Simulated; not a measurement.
# Calculated records

## Work function of Nb(110): what the settings cost and change

The cell holds 7 atoms: 7 Nb. Cell: a = 2.858 Å, b = 2.858 Å, c = 32.001 Å, α = 90.0°, β = 90.0°, γ = 70.5°. Vacuum lies along c.

```
method                                     : plane-wave DFT, PBE, built-in PAW
program                                    : unnamed code
settings of one run                        : metal Nb, face 110, setting cutoff 200 eV
cost                                       : 13 runs, 23 min in all on 2 threads of Arm Neoverse N1, shared host (the runs of this entry)
notes                                      : The program’s warnings: cutoff below recommended, vacuum density over bound and xc potential rough in thin density. Against the finest mesh, 22 points along a, the coarser ones are off by +0.04 (3), -0.01 (5) and -0.00 (10) eV. The ladder’s slabs use the tabulated experimental lattice constant (two decimals; a low-temperature value for the alkali metals).
work function, cutoff 200 eV               : 4.637 eV
work function, cutoff 420 eV               : 4.542 eV
work function, cutoff 600 eV               : 4.542 eV
work function, fermi_dirac smearing 0.3 eV : 4.480 eV
```

The run at the highest cutoff gives 4.54 eV, and the settings tried spread the value from 4.48 to 4.64 eV. Against 600 eV, a cutoff of 200 eV is off by +0.095 eV.

[Logs are printed without paths, hosts, clocks, repeated set-up lines and the standing remarks that a program may print on its own settings, such as how far it seeks lower states.]

[Hosts, paths, dates, database ids (printed as entryN), source tags and the programs' standing remarks are cut or masked in the printed files.]

[Maps of the electrostatic potential energy from the program leave out the sawtooth potential of an applied field or a dipole correction, so their vacuum need not be flat; planar profiles and work functions include it.]
